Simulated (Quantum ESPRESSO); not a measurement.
# Grüneisen parameters and expansion of SiC (F-43m), part 2 of 8

Wanted: mode Grüneisen parameters of SiC and a free-energy fit over volumes.

Quantum ESPRESSO 7.5; DFT LDA, scalar-relativistic, plane waves, GBRV ultrasoft pseudopotentials.

So far. Step 2 (A first coarse run): The start is under -4.5 GPa at this level and looks like an insulator or semiconductor on this mesh.

### Step 3. Finding the static equilibrium

Phonons are second derivatives about a minimum, so cell and atoms are relaxed first, inside the symmetry of the start.

Input file relax.in:

```
&control
   calculation = 'vc-relax'
   prefix = 'x'
   outdir = './tmp'
   pseudo_dir = './pseudo'
   tprnfor = .true.
   tstress = .true.
   forc_conv_thr = 2.0d-05
   etot_conv_thr = 1.0d-07
   nstep = 40
/
&system
   ibrav = 0
   nat = 2
   ntyp = 2
   ecutwfc = 45.0
   ecutrho = 270.0
   occupations = 'fixed'
   nbnd = 6
/
&electrons
   conv_thr = 1.0d-11
   mixing_beta = 0.7
   electron_maxstep = 100
/
&ions
/
&cell
   press_conv_thr = 0.1
/
ATOMIC_SPECIES
 Si     28.0850  Si.upf
 C      12.0110  C.upf
CELL_PARAMETERS angstrom
     0.000000000    2.179000000    2.179000000
     2.179000000    0.000000000    2.179000000
     2.179000000    2.179000000    0.000000000
ATOMIC_POSITIONS crystal
 Si     0.000000000   0.000000000   0.000000000
 C      0.250000000   0.250000000   0.250000000
K_POINTS automatic
 6 6 6 0 0 0
```

Run with:

```bash
OMP_NUM_THREADS=1 mpirun -n 8 pw.x -nk 8 -in relax.in > relax.out
```

What it wrote:

```text
[banner, memory and clock lines left out]
Program PWSCF v.7.5

     Message from routine setup:
     using ibrav=0 with symmetry is DISCOURAGED, use correct ibrav instead

     G-vector sticks info

     bravais-lattice index     =            0
     lattice parameter (alat)  =       5.8233  a.u.
     unit-cell volume          =     139.6363 (a.u.)^3
     number of atoms/cell      =            2
     number of atomic types    =            2
     number of electrons       =         8.00
     number of Kohn-Sham states=            6
     kinetic-energy cutoff     =      45.0000  Ry
     charge density cutoff     =     270.0000  Ry
     scf convergence threshold =      1.0E-11
     mixing beta               =       0.7000
     number of iterations used =            8  plain     mixing
     energy convergence thresh.=      1.0E-07
     force convergence thresh. =      2.0E-05
     press convergence thresh. =      1.0E-01
     Exchange-correlation= SLA  PZ   NOGX NOGC
                           (   1   1   0   0   0   0   0)
     nstep                     =           40

     celldm(1)=   5.823326  celldm(2)=   0.000000  celldm(3)=   0.000000
     celldm(4)=   0.000000  celldm(5)=   0.000000  celldm(6)=   0.000000

     crystal axes: (cart. coord. in units of alat)
               a(1) = (   0.000000   0.707107   0.707107 )
               a(2) = (   0.707107   0.000000   0.707107 )
               a(3) = (   0.707107   0.707107   0.000000 )

     reciprocal axes: (cart. coord. in units 2 pi/alat)
               b(1) = ( -0.707107  0.707107  0.707107 )
               b(2) = (  0.707107 -0.707107  0.707107 )
               b(3) = (  0.707107  0.707107 -0.707107 )

     PseudoPot. # 1 for Si read from file:
     ./pseudo/Si.upf
     Pseudo is Ultrasoft + core correction, Zval =  4.0
     Using radial grid of  899 points,  6 beta functions with:
                l(1) =   0
                l(2) =   0
                l(3) =   1
                l(4) =   1
                l(5) =   2
                l(6) =   2
     Q(r) pseudized with  8 coefficients,  rinner =    0.900   0.900   0.900
                                                       0.900   0.900

     PseudoPot. # 2 for C  read from file:
     ./pseudo/C.upf
     Pseudo is Ultrasoft + core correction, Zval =  4.0
     Using radial grid of  721 points,  4 beta functions with:
                l(1) =   0
                l(2) =   0
                l(3) =   1
                l(4) =   1
     Q(r) pseudized with  8 coefficients,  rinner =    1.100   1.100   1.100

     atomic species   valence    mass     pseudopotential
     Si                4.00    28.08500     Si( 1.00)
     C                 4.00    12.01100     C ( 1.00)

     24 Sym. Ops. (no inversion) found

   Cartesian axes

     site n.     atom                  positions (alat units)
         1        Si     tau(   1) = (   0.0000000   0.0000000   0.0000000  )
         2        C      tau(   2) = (   0.3535534   0.3535534   0.3535534  )

     number of k points=    16
                       cart. coord. in units 2pi/alat
        k(    1) = (   0.0000000   0.0000000   0.0000000), wk =   0.0092593
        k(    2) = (   0.1178511   0.1178511  -0.1178511), wk =   0.0740741
        k(    3) = (   0.2357023   0.2357023  -0.2357023), wk =   0.0740741
        k(    4) = (  -0.3535534  -0.3535534   0.3535534), wk =   0.0370370
        k(    5) = (   0.2357023   0.0000000  -0.0000000), wk =   0.0555556
        k(    6) = (   0.3535534   0.1178511  -0.1178511), wk =   0.2222222
        k(    7) = (  -0.2357023  -0.4714045   0.4714045), wk =   0.2222222
        k(    8) = (  -0.1178511  -0.3535534   0.3535534), wk =   0.2222222
        k(    9) = (   0.0000000  -0.2357023   0.2357023), wk =   0.1111111
        k(   10) = (   0.4714045   0.0000000  -0.0000000), wk =   0.0555556
        k(   11) = (  -0.1178511  -0.5892557   0.5892557), wk =   0.2222222
        k(   12) = (  -0.0000000  -0.4714045   0.4714045), wk =   0.1111111
        k(   13) = (  -0.7071068   0.0000000   0.0000000), wk =   0.0277778
        k(   14) = (  -0.2357023  -0.4714045   0.7071068), wk =   0.2222222
        k(   15) = (  -0.1178511  -0.3535534   0.5892557), wk =   0.2222222
        k(   16) = (  -0.7071068   0.2357023   0.0000000), wk =   0.1111111

     Dense  grid:    10417 G-vectors     FFT dimensions: (  32,  32,  32)

     Smooth grid:     5769 G-vectors     FFT dimensions: (  25,  25,  25)

     Initial potential from superposition of free atoms

     starting charge       7.9994, renormalised to       8.0000
     Starting wfcs are    8 randomized atomic wfcs

     per-process dynamical memory:    17.3 Mb

     Self-consistent Calculation

     iteration #  1     ecut=    45.00 Ry     beta= 0.70
     Davidson diagonalization with overlap
     ethr =  1.00E-02,  avg # of iterations =  2.9

     total energy              =     -21.03181987 Ry
     estimated scf accuracy    <       0.45563331 Ry

     iteration #  2     ecut=    45.00 Ry     beta= 0.70
     Davidson diagonalization with overlap
     ethr =  5.70E-03,  avg # of iterations =  2.1

     total energy              =     -21.17403836 Ry
     estimated scf accuracy    <       0.16656305 Ry

     iteration #  3     ecut=    45.00 Ry     beta= 0.70
     Davidson diagonalization with overlap
     ethr =  2.08E-03,  avg # of iterations =  1.8

     total energy              =     -21.19797220 Ry
     estimated scf accuracy    <       0.00221798 Ry

     iteration #  4     ecut=    45.00 Ry     beta= 0.70
     Davidson diagonalization with overlap
     ethr =  2.77E-05,  avg # of iterations =  4.1

     total energy              =     -21.19897062 Ry
     estimated scf accuracy    <       0.00110599 Ry

     iteration #  5     ecut=    45.00 Ry     beta= 0.70
     Davidson diagonalization with overlap
     ethr =  1.38E-05,  avg # of iterations =  2.0

     total energy              =     -21.19927199 Ry
     estimated scf accuracy    <       0.00006569 Ry

     iteration #  6     ecut=    45.00 Ry     beta= 0.70
     Davidson diagonalization with overlap
     ethr =  8.21E-07,  avg # of iterations =  2.2

     total energy              =     -21.19927898 Ry
     estimated scf accuracy    <       0.00000391 Ry

     iteration #  7     ecut=    45.00 Ry     beta= 0.70
     Davidson diagonalization with overlap
     ethr =  4.88E-08,  avg # of iterations =  3.4

     total energy              =     -21.19928138 Ry
     estimated scf accuracy    <       0.00000082 Ry

     iteration #  8     ecut=    45.00 Ry     beta= 0.70
     Davidson diagonalization with overlap
     ethr =  1.03E-08,  avg # of iterations =  2.2

[...]
press convergence thresh. =      1.0E-01
     Exchange-correlation= SLA  PZ   NOGX NOGC
                           (   1   1   0   0   0   0   0)

     celldm(1)=   5.823326  celldm(2)=   0.000000  celldm(3)=   0.000000
     celldm(4)=   0.000000  celldm(5)=   0.000000  celldm(6)=   0.000000

     crystal axes: (cart. coord. in units of alat)
               a(1) = (  -0.000000   0.702321   0.702321 )
               a(2) = (   0.702321  -0.000000   0.702321 )
               a(3) = (   0.702321   0.702321  -0.000000 )

     reciprocal axes: (cart. coord. in units 2 pi/alat)
               b(1) = ( -0.711925  0.711925  0.711925 )
               b(2) = (  0.711925 -0.711925  0.711925 )
               b(3) = (  0.711925  0.711925 -0.711925 )

     PseudoPot. # 1 for Si read from file:
     ./pseudo/Si.upf
     Pseudo is Ultrasoft + core correction, Zval =  4.0
     Using radial grid of  899 points,  6 beta functions with:
                l(1) =   0
                l(2) =   0
                l(3) =   1
                l(4) =   1
                l(5) =   2
                l(6) =   2
     Q(r) pseudized with  8 coefficients,  rinner =    0.900   0.900   0.900
                                                       0.900   0.900

     PseudoPot. # 2 for C  read from file:
     ./pseudo/C.upf
     Pseudo is Ultrasoft + core correction, Zval =  4.0
     Using radial grid of  721 points,  4 beta functions with:
                l(1) =   0
                l(2) =   0
                l(3) =   1
                l(4) =   1
     Q(r) pseudized with  8 coefficients,  rinner =    1.100   1.100   1.100

     atomic species   valence    mass     pseudopotential
     Si                4.00    28.08500     Si( 1.00)
     C                 4.00    12.01100     C ( 1.00)

     24 Sym. Ops. (no inversion) found

   Cartesian axes

     site n.     atom                  positions (alat units)
         1        Si     tau(   1) = (  -0.0000000  -0.0000000  -0.0000000  )
         2        C      tau(   2) = (   0.3511605   0.3511605   0.3511605  )

     number of k points=    16
                       cart. coord. in units 2pi/alat
[...]
k(    9) = (   0.0000000  -0.2373084   0.2373084), wk =   0.1111111
        k(   10) = (   0.4746167  -0.0000000   0.0000000), wk =   0.0555556
        k(   11) = (  -0.1186542  -0.5932709   0.5932709), wk =   0.2222222
        k(   12) = (  -0.0000000  -0.4746167   0.4746167), wk =   0.1111111
        k(   13) = (  -0.7119251   0.0000000   0.0000000), wk =   0.0277778
        k(   14) = (  -0.2373084  -0.4746167   0.7119251), wk =   0.2222222
        k(   15) = (  -0.1186542  -0.3559626   0.5932709), wk =   0.2222222
        k(   16) = (  -0.7119251   0.2373084   0.0000000), wk =   0.1111111

     Dense  grid:    10177 G-vectors     FFT dimensions: (  32,  32,  32)

     Smooth grid:     5601 G-vectors     FFT dimensions: (  25,  25,  25)

     Initial potential from superposition of free atoms

     starting charge       7.9994, renormalised to       8.0000
     Starting wfcs are    8 randomized atomic wfcs

     per-process dynamical memory:    23.0 Mb

     Self-consistent Calculation

[...]
total energy              =     -21.19969483 Ry
[...]
iteration #  8     ecut=    45.00 Ry     beta= 0.70
     Davidson diagonalization with overlap
     ethr =  5.11E-09,  avg # of iterations =  2.0

     total energy              =     -21.19969492 Ry
     estimated scf accuracy    <          5.4E-10 Ry

     iteration #  9     ecut=    45.00 Ry     beta= 0.70
     Davidson diagonalization with overlap
     ethr =  6.78E-12,  avg # of iterations =  5.5

     total energy              =     -21.19969492 Ry
     estimated scf accuracy    <          1.7E-09 Ry

     iteration # 10     ecut=    45.00 Ry     beta= 0.70
     Davidson diagonalization with overlap
     ethr =  6.78E-12,  avg # of iterations =  2.6

     total energy              =     -21.19969492 Ry
     estimated scf accuracy    <          8.2E-09 Ry

     iteration # 11     ecut=    45.00 Ry     beta= 0.70
     Davidson diagonalization with overlap
     ethr =  6.78E-12,  avg # of iterations =  3.6

     total energy              =     -21.19969492 Ry
     estimated scf accuracy    <          2.3E-12 Ry

     iteration # 12     ecut=    45.00 Ry     beta= 0.70
     Davidson diagonalization with overlap
     ethr =  1.00E-13,  avg # of iterations =  2.9

     total energy              =     -21.19969492 Ry
     estimated scf accuracy    <          3.7E-12 Ry

     iteration # 13     ecut=    45.00 Ry     beta= 0.70
     Davidson diagonalization with overlap
     ethr =  1.00E-13,  avg # of iterations =  1.0

     total energy              =     -21.19969492 Ry
     estimated scf accuracy    <          2.9E-13 Ry

     iteration # 14     ecut=    45.00 Ry     beta= 0.70
     Davidson diagonalization with overlap
     ethr =  1.00E-13,  avg # of iterations =  1.0

     total energy              =     -21.19969492 Ry
     estimated scf accuracy    <          8.3E-13 Ry

     iteration # 15     ecut=    45.00 Ry     beta= 0.70
     Davidson diagonalization with overlap
     ethr =  1.00E-13,  avg # of iterations =  1.0

     End of self-consistent calculation

          k = 0.0000 0.0000 0.0000 (   725 PWs)   bands (ev):

[...]
k = 0.1187 0.1187-0.1187 (   703 PWs)   bands (ev):

[...]
k = 0.2373 0.2373-0.2373 (   697 PWs)   bands (ev):

[...]
k =-0.3560-0.3560 0.3560 (   700 PWs)   bands (ev):

[...]
k = 0.2373-0.0000 0.0000 (   693 PWs)   bands (ev):

[...]
k = 0.3560 0.1187-0.1187 (   690 PWs)   bands (ev):

[...]
k =-0.2373-0.4746 0.4746 (   698 PWs)   bands (ev):

[...]
k =-0.1187-0.3560 0.3560 (   695 PWs)   bands (ev):

[...]
k = 0.0000-0.2373 0.2373 (   698 PWs)   bands (ev):

[...]
k = 0.4746-0.0000 0.0000 (   693 PWs)   bands (ev):

[...]
k =-0.1187-0.5933 0.5933 (   700 PWs)   bands (ev):

[...]
k =-0.0000-0.4746 0.4746 (   702 PWs)   bands (ev):

    -1.2016   2.3913   3.7215   7.2766  13.2600  18.6810

          k =-0.7119 0.0000 0.0000 (   692 PWs)   bands (ev):

    -0.7962   1.5940   6.2446   6.2446  10.7760  13.7373

          k =-0.2373-0.4746 0.7119 (   695 PWs)   bands (ev):

    -2.5622   3.5283   5.3033   7.0179  14.3427  17.2250

          k =-0.1187-0.3560 0.5933 (   694 PWs)   bands (ev):

    -1.1804   2.0179   4.6992   6.2943  14.5571  17.4285

          k =-0.7119 0.2373 0.0000 (   708 PWs)   bands (ev):

    -0.6099   2.1266   4.8740   5.0041  13.4383  16.5589

     highest occupied, lowest unoccupied level (ev):     9.4821   10.7760

!    total energy              =     -21.19969492 Ry
     estimated scf accuracy    <          1.8E-15 Ry

     The total energy is the sum of the following terms:
     one-electron contribution =       5.71036509 Ry
     hartree contribution      =       2.30217671 Ry
     xc contribution           =      -8.13838683 Ry
     ewald contribution        =     -21.07384989 Ry

     convergence has been achieved in  15 iterations

     Forces acting on atoms (cartesian axes, Ry/au):

     atom    1 type  1   force =     0.00000000   -0.00000000    0.00000000
     atom    2 type  2   force =     0.00000000   -0.00000000    0.00000000

     Total force =     0.000000     Total SCF correction =     0.000000

     Computing stress (Cartesian axis) and pressure

          total   stress  (Ry/bohr**3)                   (kbar)     P=       -0.08
  -0.00000057   0.00000000  -0.00000000           -0.08        0.00       -0.00
   0.00000000  -0.00000057  -0.00000000            0.00       -0.08       -0.00
  -0.00000000  -0.00000000  -0.00000057           -0.00       -0.00       -0.08

     XML data file, charge density, pseudopotentials, collected wavefunctions
```

Elapsed: 2.3 s, on 8 MPI ranks of Arm Neoverse V2, shared host.

Step by step:

| step | energy less that of the first step (eV) | largest force (eV/Å) | volume (Å³) |
| --- | --- | --- | --- |
| 1 | 0.0000 | 0.0000 | 20.69 |
| 2 | -0.0058 | 0.0000 | 20.22 |
| 3 | -0.0059 | 0.0000 | 20.28 |
| 4 | -0.0059 | 0.0000 | 20.27 |
| 5 | -0.0056 | 0.0000 | 20.27 |

| conventional cell, symmetrised | before | after | change |
| --- | --- | --- | --- |
| a (Å) | 4.358 | 4.329 | -0.7 % |
| b (Å) | 4.358 | 4.329 | -0.7 % |
| c (Å) | 4.358 | 4.329 | -0.7 % |
| volume (Å³/atom) | 10.35 | 10.14 | -2.0 % |

Final coordinates:

```xyz
2
Lattice="0.0000 2.1643 2.1643 2.1643 0.0000 2.1643 2.1643 2.1643 0.0000" Properties=species:S:1:pos:R:3 pbc="T T T"
Si    0.0000    0.0000    0.0000
C     1.0821    1.0821    1.0821
```

A gap read on the k-mesh alone can miss the band edges.

Numbers from this step:

```
volume per atom   : 10.14 Å³
pressure          : -0.008 GPa
gap on the k-mesh : 1.294 eV
```

After the last step pw.x solved the final cell once more on a basis chosen for it, which moves the energy without moving the atoms.

[end of part 2 of 8]

[Logs are printed without paths, hosts, clocks, repeated set-up lines and the standing remarks that a program may print on its own settings, such as how far it seeks lower states.]

[Hosts, paths, dates, database ids (printed as entryN), source tags and the programs' standing remarks are cut or masked in the printed files.]

[A step with changed settings may run another functional than the one named; its input shows which.]

[Of the runs on displaced cells, only some may be shown.]
